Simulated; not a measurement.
# Zn-Ti-Zn stack of (100) layers: electron–phonon coupling and resistivity

Wanted: the electron–phonon coupling λ, α²F(ω) and the phonon-limited resistivity of Zn-Ti-Zn stack of (100) layers, on meshes from cheap to dear.

Calculated with an electronic-structure code; DFT PBEsol, scalar-relativistic, plane waves, PAW; PAW set soft_1.

## Step 1: Set-up

The cell holds 3 atoms: 2 Zn and 1 Ti. Cell: a = 2.923 Å, b = 2.923 Å, c = 15.133 Å, α = 90.0°, β = 90.0°, γ = 90.0°. Vacuum lies along c.

## Step 2: Rough relaxation

Large forces or a large pressure at the start call for a first relaxation with loose thresholds.

File input.yaml:

```yaml
crystal:
  lattice:
    - [2.92265, 0.0, 0.0]
    - [0.0, 2.92265, 0.0]
    - [0.0, 0.0, 15.13326]
  atoms:
    - { symbol: Zn, position: [0.0, 0.0, 0.36343796] }
    - { symbol: Ti, position: [0.5, 0.5, 0.5] }
    - { symbol: Zn, position: [0.0, 0.0, 0.63656204] }
  periodic: [true, true, false]
kpoints:
  mp_grid: { grid: [6, 6, 1] }
hamiltonian:
  xc: pbesol
  pseudopotentials: { kind: paw, paw: { folder: soft_1 }, xc_functional: pbe }
scf:
  occupations: { method: gaussian, width: 0.1 }
output:
  forces: true
  stress: true
  eigenvalues: true
relax:
  adjacent_minimum: "off"
  f_tol: 0.05
  max_steps: 80
  cell: { stress_2d_tol: 0.02 }
```

On the command line:

```bash
> dft run input.yaml --threads 4 --pin off --max-ram 12288MiB --backend cpu --events-out ev --progress --plain --runs-dir out
```

Numbers of over 12 decimals in the logs are rounded to 6 here.

Output:

```text
Warning: crystal.periodic: the lattice vector that does not repeat stood 0.000° off the slab's normal, 15.133 Å along it as the deck builds it. The run solves the slab on a vector along the normal, 32.067 Å long, with every atom where it was (on the deck's vector they left 11.00 Å outside them, and the widest stretch free of ions among them is 2.07 Å). A fractional position that the run reports is one of the run's ce [...]
The last accepted step is kept in <dir> (removed where the run ends without a failure and the disk answers)
crystal.periodic: the lattice vector that does not repeat stood 0.000° off the slab's normal, 15.133 Å along it as the deck builds it. The run solves the slab on a vector along the normal, 32.067 Å long, with every atom where it was (on the deck's vector they left 11.00 Å outside them, and the widest stretch free of ions among them is 2.07 Å). A fractional position that the run reports is one of the run's cell, which [...]
Engine: dft, aarch64-unknown-linux-gnu
Pseudopotentials: kind: paw
Pseudopotential: Zn, paw, valence charge 12, recommended cutoff 420 eV (normal), soft_1/Zn.paw
Pseudopotential: Ti, paw, valence charge 12, recommended cutoff 420 eV (normal), soft_1/Ti.paw
Functional definition: PBEsol
  exchange = pbesol_x
  correlation = pbesol_c
Crystal: 3 atoms, lattice volume = 273.908 Å³
Basis set: ecut = 420 eV, 5263 PW (Γ), exchange–correlation on 40×40×432 points (8 copies of the dense FFT grid, shifted against one another)
Bands: 22, of which v1, the nominal top of the filled ones, is band 18 counted from 1 (17 counted from 0)
Symmetry: 16 space group operations
Space group: P4/mmm (ITA 123), of the structure as read, at distance tolerance 6.5e-5 Å
k-points: 10 of 36
Non-local potential: Zn, projectors of the file, l = 0: 2, l = 1: 2, l = 2: 3, l = 3: 1
Non-local potential: Ti, projectors of the file, l = 0: 3, l = 1: 2, l = 2: 3, l = 3: 1
PAW form: soft (Blöchl's): semilocal exchange-correlation on the pseudo side does not see the compensation charge
PAW frozen core: Zn, regenerated for the run's functional, and the local potential with it (the file was generated under x = pbe(κ = 0.804, μ = 0.219515), c = pbe(β = 0.066725))
PAW frozen core: Ti, regenerated for the run's functional, and the local potential with it (the file was generated under x = pbe(κ = 0.804, μ = 0.219515), c = pbe(β = 0.066725))
PAW one-centre angular grid: Zn, 590 points (default); XC on 64 Gauss nodes
PAW one-centre angular grid: Ti, 590 points (default); XC on 64 Gauss nodes
Initial density: superposition of atomic densities (neutral atoms: chi_scale 0, normalization atom)
Initial wavefunctions: pseudopotential atomic-orbital guess
Functional: x = pbesol(κ = 0.804, μ = 0.123457), c = pbesol(β = 0.046)
SCF iter   1: F=—  HF=-9036.527588 eV  |F-HF|=—  |Δ(HF+E_count)|=         —  Δρ=3.48e-2  dr2=1.71e1  ethr=3.10e-3  ⟨swp⟩=14.3  Hψ=1852  notcnv=0
preconditioner: auto → LDOS  [metal: Δε(μ)=0.066 eV  Ē_g=5.523 eV  σ=0.100 eV  W_gap=0.33  n_scr=18 (ndim 8)  ℏωp=11.9 eV  f_vac=0.744  D(μ)=3.61/eV (n_scr^D=14)  β→1.0]
SCF iter   2: F=—  HF=-9035.081229 eV  |F-HF|=—  |Δ(HF+E_count)|=    1.45e0  Δρ=3.50e-2  dr2=3.83e0  ethr=3.10e-3  ⟨swp⟩=4.5  Hψ=633  notcnv=0  defer=1
SCF iter   3: F=—  HF=-9034.454519 eV  |F-HF|=—  |Δ(HF+E_count)|=   6.27e-1  Δρ=1.07e-2  dr2=4.83e-1  ethr=3.10e-3  ⟨swp⟩=3.7  Hψ=645  notcnv=0  defer=1
SCF iter   4: F=—  HF=-9034.402422 eV  |F-HF|=—  |Δ(HF+E_count)|=   5.21e-2  Δρ=3.77e-3  dr2=1.63e-1  ethr=1.34e-3  ⟨swp⟩=2.1  Hψ=471  notcnv=0  defer=1
SCF iter   5: F=—  HF=-9034.395944 eV  |F-HF|=—  |Δ(HF+E_count)|=   6.48e-3  Δρ=2.59e-3  dr2=9.84e-3  ethr=4.52e-4  ⟨swp⟩=2.3  Hψ=305  notcnv=0  defer=1
SCF iter   6: F=—  HF=-9034.394171 eV  |F-HF|=—  |Δ(HF+E_count)|=   1.77e-3  Δρ=9.35e-4  dr2=2.10e-3  ethr=2.73e-5  ⟨swp⟩=3.0  Hψ=479  notcnv=0  defer=1
SCF iter   7: F=—  HF=-9034.394615 eV  |F-HF|=—  |Δ(HF+E_count)|=   4.44e-4  Δρ=3.92e-4  dr2=6.32e-4  ethr=5.85e-6  ⟨swp⟩=2.0  Hψ=313  notcnv=0  defer=1
SCF iter   8: F=—  HF=-9034.394688 eV  |F-HF|=—  |Δ(HF+E_count)|=   7.24e-5  Δρ=1.58e-4  dr2=7.04e-5  ethr=1.76e-6  ⟨swp⟩=2.4  Hψ=322  notcnv=0  defer=1
SCF iter   9: F=—  HF=-9034.394736 eV  |F-HF|=—  |Δ(HF+E_count)|=   4.80e-5  Δρ=3.69e-5  dr2=2.71e-6  ethr=1.95e-7  ⟨swp⟩=3.0  Hψ=412  notcnv=0  defer=1
SCF iter  10: F=—  HF=-9034.394738 eV  |F-HF|=—  |Δ(HF+E_count)|=   2.83e-6  Δρ=1.77e-5  dr2=3.88e-7  ethr=7.53e-9  ⟨swp⟩=3.1  Hψ=496  notcnv=0  defer=1
SCF iter  11: F=—  HF=-9034.394739 eV  |F-HF|=—  |Δ(HF+E_count)|=   8.98e-7  Δρ=9.22e-6  dr2=2.42e-7  ethr=2.78e-10  ⟨swp⟩=10.6  Hψ=1416  notcnv=0
SCF iter  12: F=-9034.394739 eV  HF=-9034.394739 eV  |F-HF|=1.63e-8  |Δ(HF+E_count)|=   5.16e-8  Δρ=6.57e-6  dr2=6.51e-8  ethr=2.78e-10  ⟨swp⟩=4.0  Hψ=993  notcnv=0
SCF 1 converged in 12 iterations: F = -9034.394739 eV  dr2 = 6.51e-8
  greatest PAW one-centre occupation: 0.999 electrons in one spin orbital (limit 2), on the Ti atom at site 1 (counted from 0), in its partial waves of l = 0
relax step   1: F+E_penalty+E_count = -9034.39473940 eV  Δ(F+E_penalty+E_count) = +0.000e0 eV  max|allowed force component| = 1.086e0 eV/Å  Δτ_max = 0.0000 Å  P = -8.252 N/m  Ω = 273.908 Å³  fix = [c, alpha, beta]  reactions: c -0.000 N/m  (12 SCF iters, dr2 threshold 1.00e-7 eV, accepted)
Crystal: 3 atoms, lattice volume = 263.906 Å³
Basis set: ecut = 420 eV, 5167 PW (Γ), exchange–correlation on 40×40×432 points (8 copies of the dense FFT grid, shifted against one another)
Initial density: handed on by an earlier stage of this run
Initial wavefunctions: those handed on with the density
iter 1 solved again at ethr=1.68e-3 eV; its pass at ethr=3.10e-3 eV (dr2=6.05e-1 eV) is discarded
SCF iter   1: F=—  HF=-9034.904993 eV  |F-HF|=—  |Δ(HF+E_count)|=         —  Δρ=8.63e-3  dr2=5.56e-1  ethr=1.68e-3  ⟨swp⟩=1.3  Hψ=1939  notcnv=0
preconditioner: auto → LDOS  [metal: Δε(μ)=0.100 eV  Ē_g=6.894 eV  σ=0.100 eV  W_gap=0.47  n_scr=18 (ndim 8)  ℏωp=12.1 eV  f_vac=0.757  D(μ)=4.25/eV (n_scr^D=16)  β→1.0]
SCF iter   2: F=—  HF=-9034.876057 eV  |F-HF|=—  |Δ(HF+E_count)|=   2.89e-2  Δρ=8.19e-3  dr2=1.22e-1  ethr=1.55e-3  ⟨swp⟩=2.5  Hψ=428  notcnv=0
SCF iter   3: F=—  HF=-9034.842163 eV  |F-HF|=—  |Δ(HF+E_count)|=   3.39e-2  Δρ=2.80e-3  dr2=2.73e-2  ethr=3.38e-4  ⟨swp⟩=2.9  Hψ=619  notcnv=0  defer=1
SCF iter   4: F=—  HF=-9034.839817 eV  |F-HF|=—  |Δ(HF+E_count)|=   2.35e-3  Δρ=1.25e-3  dr2=1.13e-2  ethr=7.57e-5  ⟨swp⟩=2.3  Hψ=364  notcnv=0  defer=1
[...]
SCF iter   3: F=—  HF=-9034.914754 eV  |F-HF|=—  |Δ(HF+E_count)|=   3.03e-2  Δρ=2.92e-3  dr2=2.80e-2  ethr=3.10e-4  ⟨swp⟩=2.6  Hψ=549  notcnv=0  defer=1
SCF iter   4: F=—  HF=-9034.912205 eV  |F-HF|=—  |Δ(HF+E_count)|=   2.55e-3  Δρ=1.26e-3  dr2=1.01e-2  ethr=7.77e-5  ⟨swp⟩=3.0  Hψ=469  notcnv=0  defer=1
SCF iter   5: F=—  HF=-9034.911629 eV  |F-HF|=—  |Δ(HF+E_count)|=   5.75e-4  Δρ=4.73e-4  dr2=6.84e-4  ethr=2.79e-5  ⟨swp⟩=2.1  Hψ=287  notcnv=0  defer=1
SCF iter   6: F=—  HF=-9034.911879 eV  |F-HF|=—  |Δ(HF+E_count)|=   2.50e-4  Δρ=2.39e-4  dr2=9.38e-5  ethr=1.90e-6  ⟨swp⟩=3.1  Hψ=440  notcnv=0  defer=1
SCF iter   7: F=—  HF=-9034.911913 eV  |F-HF|=—  |Δ(HF+E_count)|=   3.31e-5  Δρ=4.57e-5  dr2=4.47e-6  ethr=2.61e-7  ⟨swp⟩=2.8  Hψ=403  notcnv=0  defer=1
SCF iter   8: F=—  HF=-9034.911915 eV  |F-HF|=—  |Δ(HF+E_count)|=   2.61e-6  Δρ=1.72e-5  dr2=3.17e-7  ethr=1.24e-8  ⟨swp⟩=3.4  Hψ=511  notcnv=0  defer=1
SCF iter   9: F=-9034.911916 eV  HF=-9034.911915 eV  |F-HF|=3.71e-7  |Δ(HF+E_count)|=   3.01e-7  Δρ=5.13e-6  dr2=7.53e-8  ethr=8.33e-10  ⟨swp⟩=10.6  Hψ=1390  notcnv=0
SCF 3 converged in 9 iterations: F = -9034.911916 eV  dr2 = 7.53e-8
relax step   3: F+E_penalty+E_count = -9034.91191586 eV  Δ(F+E_penalty+E_count) = -7.210e-2 eV  max|allowed force component| = 4.293e-1 eV/Å  Δτ_max = 0.1178 Å  P = +1.120 N/m  Ω = 248.426 Å³  energy of the carried Pulay correction = +2.205e-3 eV  fix = [c, alpha, beta]  reactions: c +0.000 N/m  (9 SCF iters, dr2 threshold 3.00e-7 eV, accepted)
[...]
relax step   4: F+E_penalty+E_count = -9034.94753257 eV  Δ(F+E_penalty+E_count) = -3.562e-2 eV  max|allowed force component| = 1.948e-2 eV/Å  Δτ_max = 0.0821 Å  P = -0.766 N/m  Ω = 247.543 Å³  energy of the carried Pulay correction = +2.286e-3 eV  fix = [c, alpha, beta]  reactions: c -0.000 N/m  (10 SCF iters, dr2 threshold 3.00e-7 eV, accepted)
[...]
relax step   5: F+E_penalty+E_count = -9034.95301896 eV  Δ(F+E_penalty+E_count) = -5.486e-3 eV  max|allowed force component| = 9.009e-4 eV/Å  Δτ_max = 0.0261 Å  P = -0.240 N/m  Ω = 242.976 Å³  energy of the carried Pulay correction = +2.713e-3 eV  fix = [c, alpha, beta]  reactions: c -0.000 N/m  (7 SCF iters, dr2 threshold 3.00e-7 eV, accepted)
[...]
relax step   6: F+E_penalty+E_count = -9034.95358178 eV  Δ(F+E_penalty+E_count) = -5.628e-4 eV  max|allowed force component| = 1.926e-4 eV/Å  Δτ_max = 0.0090 Å  P = +0.019 N/m  Ω = 241.208 Å³  energy of the carried Pulay correction = +2.880e-3 eV  fix = [c, alpha, beta]  reactions: c +0.000 N/m  (7 SCF iters, dr2 threshold 7.21e-8 eV, accepted)
Initial wavefunctions: pseudopotential atomic-orbital guess (no wavefunctions were taken with the density)
iter 1 solved again at ethr=1.09e-6 eV; its pass at ethr=3.10e-3 eV (dr2=3.94e-4 eV) is discarded
SCF iter   1: F=—  HF=-9034.950811 eV  |F-HF|=—  |Δ(HF+E_count)|=         —  Δρ=1.44e-4  dr2=1.67e-5  ethr=1.09e-6  ⟨swp⟩=5.1  Hψ=2672  notcnv=0
preconditioner: auto → LDOS  [metal: Δε(μ)=0.050 eV  Ē_g=7.535 eV  σ=0.100 eV  W_gap=0.26  n_scr=20 (ndim 8)  ℏωp=12.7 eV  f_vac=0.758  D(μ)=4.18/eV (n_scr^D=18)  β→1.0]
SCF iter   2: F=—  HF=-9034.950839 eV  |F-HF|=—  |Δ(HF+E_count)|=   2.85e-5  Δρ=2.62e-4  dr2=9.43e-5  ethr=4.65e-8  ⟨swp⟩=3.1  Hψ=523  notcnv=0
SCF iter   3: F=—  HF=-9034.950836 eV  |F-HF|=—  |Δ(HF+E_count)|=   3.63e-6  Δρ=2.43e-4  dr2=6.99e-5  ethr=4.65e-8  ⟨swp⟩=3.5  Hψ=506  notcnv=0
SCF iter   4: F=—  HF=-9034.950815 eV  |F-HF|=—  |Δ(HF+E_count)|=   2.06e-5  Δρ=7.15e-5  dr2=6.90e-6  ethr=4.65e-8  ⟨swp⟩=3.0  Hψ=427  notcnv=0
SCF iter   5: F=—  HF=-9034.950812 eV  |F-HF|=—  |Δ(HF+E_count)|=   3.65e-6  Δρ=1.89e-5  dr2=7.35e-7  ethr=1.92e-8  ⟨swp⟩=2.6  Hψ=389  notcnv=0
SCF iter   6: F=—  HF=-9034.950808 eV  |F-HF|=—  |Δ(HF+E_count)|=   3.46e-6  Δρ=3.26e-6  dr2=2.95e-8  ethr=2.04e-9  ⟨swp⟩=3.3  Hψ=499  notcnv=0
SCF iter   7: F=—  HF=-9034.950808 eV  |F-HF|=—  |Δ(HF+E_count)|=   6.07e-8  Δρ=6.47e-7  dr2=6.68e-10  ethr=8.20e-11  ⟨swp⟩=2.9  Hψ=467  notcnv=0
SCF iter   8: F=—  HF=-9034.950808 eV  |F-HF|=—  |Δ(HF+E_count)|=   4.88e-9  Δρ=2.39e-7  dr2=3.18e-10  ethr=1.86e-12  ⟨swp⟩=3.7  Hψ=609  notcnv=0
SCF iter   9: F=—  HF=-9034.950808 eV  |F-HF|=—  |Δ(HF+E_count)|=   1.14e-9  Δρ=6.92e-8  dr2=1.51e-11  ethr=1.00e-12  ⟨swp⟩=2.1  Hψ=260  notcnv=0
SCF iter  10: F=—  HF=-9034.950808 eV  |F-HF|=—  |Δ(HF+E_count)|=  6.37e-10  Δρ=5.19e-8  dr2=3.81e-12  ethr=1.00e-12  ⟨swp⟩=10.2  Hψ=1760  notcnv=0
SCF iter  11: F=-9034.950808 eV  HF=-9034.950808 eV  |F-HF|=1.64e-11  |Δ(HF+E_count)|=  6.00e-11  Δρ=1.50e-8  dr2=5.11e-13  ethr=1.00e-12  ⟨swp⟩=7.2  Hψ=1213  notcnv=0
SCF 7 converged in 11 iterations: F = -9034.950808 eV  dr2 = 5.11e-13
relax step   7: F+E_penalty+E_count = -9034.95080825 eV  Δ(F+E_penalty+E_count) = +2.774e-3 eV  max|allowed force component| = 5.835e-4 eV/Å  Δτ_max = 0.0000 Å  P = +0.011 N/m  Ω = 241.208 Å³  fix = [c, alpha, beta]  reactions: c +0.000 N/m  stress off target by 1.05e-2 N/m on what of the cell is left free  SCF on the basis re-selected at this cell (its energy is not comparable with the rows above)  (11 SCF iters)
basis re-selected at this cell: Δ(F+E_penalty+E_count) = +2.774e-3 eV, ΔP = -0.008 N/m vs the last step (what re-selecting the basis moved, of the pressure what is left beyond the Pulay correction that the steps carried, after the strain that the cell walked since its last selection, with what the two solves' SCF thresholds leave and, on support functions, any second-order correction that the steps lacked; it is no m [...]
SCF converged after 11 iterations
Free energy (F): -9034.950808 eV
Harris-Foulkes:  -9034.950808 eV  (|F-HF|=1.64e-11)
Internal energy: -9034.929903 eV  (E = F + TS)
E sigma→0 (E₀):  -9034.940356 eV
Entropy (-TS):   -0.020905 eV (-6.968 meV/atom)
Fermi energy:    -3.786711 eV
--- Per-component energies (eV) ---
  E_band       = -606.396810
  E_kinetic    = 578.535861
  E_local      = -101049.599966  (includes V_loc(G=0)·N_el)
  E_nonlocal   = 1698.087739
  E_hartree    = 49710.335309
  E_xc         = -271.019814
  E_vxc        = -247.966176  (∫ρ·V_xc dr)
  E_paw        = -4733.213177  (= ΣΔE_a)
  E_vpaw       = -1006.124202  (= ΣTr[D̂ρ^β])
  E_aug_tail   = -0.000613  (compensation charges beyond the density's cutoff)
  E_ewald      = 45030.210662
  E_core_change = 1.734096  (= ΣΔE_core)
  E_smearing   = -0.020905  (= −TS)
  E_closure    = -0.000000  (closes the sum)
  Σ components = -9034.950808   (vs F -9034.950808, Δ=0.00e0)
--- Forces (eV/Å), atoms counted from 1 ---
  atom   1  Zn    -0.00000000     0.00000000    -0.00058350
  atom   2  Ti     0.00000000    -0.00000000     0.00000000
  atom   3  Zn     0.00000000    -0.00000000     0.00058350
  max |Σ_I F_I| component: 2.17e-19 eV/Å
--- 2D stress c σ (N/m, compression-positive) ---
        0.010501       0.000000       0.000000
        0.000000       0.010501       0.000000
        0.000000       0.000000       0.000000
  P = ½ c Tr σ = 0.0105 N/m
--- Band table (eV; the first three rows and the last of 10) ---
  k-point 0: bands = [... 14 lower, -10.4063, -9.9054, -6.5100, -4.6106, -3.3549, -3.0488, -1.4448, -1.4448]
  k-point 1: bands = [... 14 lower, -10.4779, -9.6349, -5.9280, -4.2902, -3.5303, -2.7248, -1.3350, -1.2809]
  k-point 2: bands = [... 14 lower, -9.2523, -8.4347, -4.6332, -4.1629, -4.1006, -2.2491, -1.5196, -1.1172]
  k-point 9: bands = [... 14 lower, -6.5308, -4.6909, -4.6909, -2.1040, -2.1040, -1.9218, -0.1467, 0.8477]
--- Relaxed structure (6 steps of the walk, 6 accepted, 1 SCFs on fresh bases) ---
  F+E_penalty+E_count = -9034.95080825 eV   max|allowed force component| = 5.835e-4 eV/Å   (the final SCF, on the basis selected at the relaxed cell)
  cell:  # Å, volume = 241.2075 Å³
    - [2.742645, 0, 0]
    - [0, 2.742645, 0]
    - [0, 0, 32.066515]
  atoms:
    - { symbol: Zn, position: [0, 0, 0.177645] }
    - { symbol: Ti, position: [0.5, 0.5, 0.235967] }
    - { symbol: Zn, position: [0, 0, 0.294288] }
```

Run time: 9.6 s. Hardware: 4 threads of Arm Neoverse V2, shared host; peak memory 0.58 GiB.

Relaxation path:

```
step  energy less that of the first step (eV)  largest force component (eV/Å)  volume (Å³)
   1                                   0.0000                          1.0855       273.91
   2                                  -0.4451                          0.4512       263.91
   3                                  -0.5172                          0.4293       248.43
   4                                  -0.5528                          0.0195       247.54
   5                                  -0.5583                          0.0009       242.98
   6                                  -0.5588                          0.0002       241.21
  7*                                  -0.5561                          0.0006       241.21
```

Relaxation steps marked * repeat the geometry before them on a plane-wave basis chosen anew for their cell, so energy and pressure can jump there.

Forces are held to the 16 operations that the run works with; a distortion that breaks them can't arise in this run.

```
cell as run  before  after  change
      a (Å)   2.923  2.743  -6.2 %
      b (Å)   2.923  2.743  -6.2 %
```

The atoms that moved most (Å, along periodic axes as changes of fractional coordinates times the final cell, across vacuum about the mean position):

```
atom     dx     dy      dz  length
 Zn1  0.000  0.000   0.196   0.196
 Zn3  0.000  0.000  -0.196   0.196
```

The relaxed structure:

```xyz
3
Lattice="2.7426 0.0000 0.0000 0.0000 2.7426 0.0000 0.0000 0.0000 32.0665" Properties=species:S:1:pos:R:3
Zn    0.0000    0.0000    5.6965
Ti    1.3713    1.3713    7.5666
Zn    0.0000    0.0000    9.4368
```

Numbers from this step:

* metallic on mesh: yes
* gap on the k-mesh: 0 eV

The relaxation ends with a largest force component of 5.8e-4 eV/Å.

## Step 3: Relaxation

Lattice constant and positions set the bands and the force constants, so the cell is relaxed first.

input.yaml, the sections that differ from step 2:

```yaml
crystal:
  lattice:
    - [2.7426446008, 0.0, 0.0]
    - [0.0, 2.7426446008, 0.0]
    - [0.0, 0.0, 32.0665154298]
  atoms:
    - { symbol: Zn, position: [0.0, 0.0, 0.1776452189] }
    - { symbol: Ti, position: [0.5, 0.5, 0.2359667054] }
    - { symbol: Zn, position: [0.0, 0.0, 0.2942881919] }
  periodic: [true, true, false]
kpoints:
  mp_grid: { grid: [10, 10, 1] }
relax:
  adjacent_minimum: "off"
  f_tol: 0.005
  max_steps: 80
  cell: { stress_2d_tol: 0.02 }
# hamiltonian, scf, output: as in step 2
```

Output:

```text
[the first part of the log is left out]
  E_paw        = -4733.130694  (= ΣΔE_a)
  E_vpaw       = -1006.010790  (= ΣTr[D̂ρ^β])
  E_aug_tail   = -0.000611  (compensation charges beyond the density's cutoff)
  E_ewald      = 45079.666175
  E_core_change = 1.734096  (= ΣΔE_core)
  E_smearing   = -0.009910  (= −TS)
  E_closure    = -0.000000  (closes the sum)
  Σ components = -9035.036945   (vs F -9035.036945, Δ=0.00e0)
--- Forces (eV/Å), atoms counted from 1 ---
  atom   1  Zn    -0.00000000    -0.00000000    -0.00029108
[...]
0.002445       0.000000      -0.000000
        0.000000       0.002445      -0.000000
       -0.000000      -0.000000       0.000000
  P = ½ c Tr σ = 0.0024 N/m
--- Band table (eV; the first three rows and the last of 21) ---
[...]
--- Relaxed structure (3 steps of the walk, 3 accepted, 1 SCFs on fresh bases) ---
[...]
cell:  # Å, volume = 240.8924 Å³
    - [2.740853, 0, 0]
    - [0, 2.740853, 0]
    - [0, 0, 32.0665154298]
  atoms:
    - { symbol: Zn, position: [0, 0, 0.177587] }
    - { symbol: Ti, position: [0.5, 0.5, 0.235967] }
    - { symbol: Zn, position: [0, 0, 0.294346] }
```

It took 8.2 s on 4 threads; peak memory 0.6 GiB.

Little changed from the start: no atom moved by 0.005 Å and no cell edge by 0.1 %.

(Continued in part 2 of 4.)

[Logs are printed without paths, hosts, clocks, repeated set-up lines and the standing remarks that a program may print on its own settings, such as how far it seeks lower states.]

[Hosts, paths, dates, database ids (printed as entryN), source tags and the programs' standing remarks are cut or masked in the printed files.]
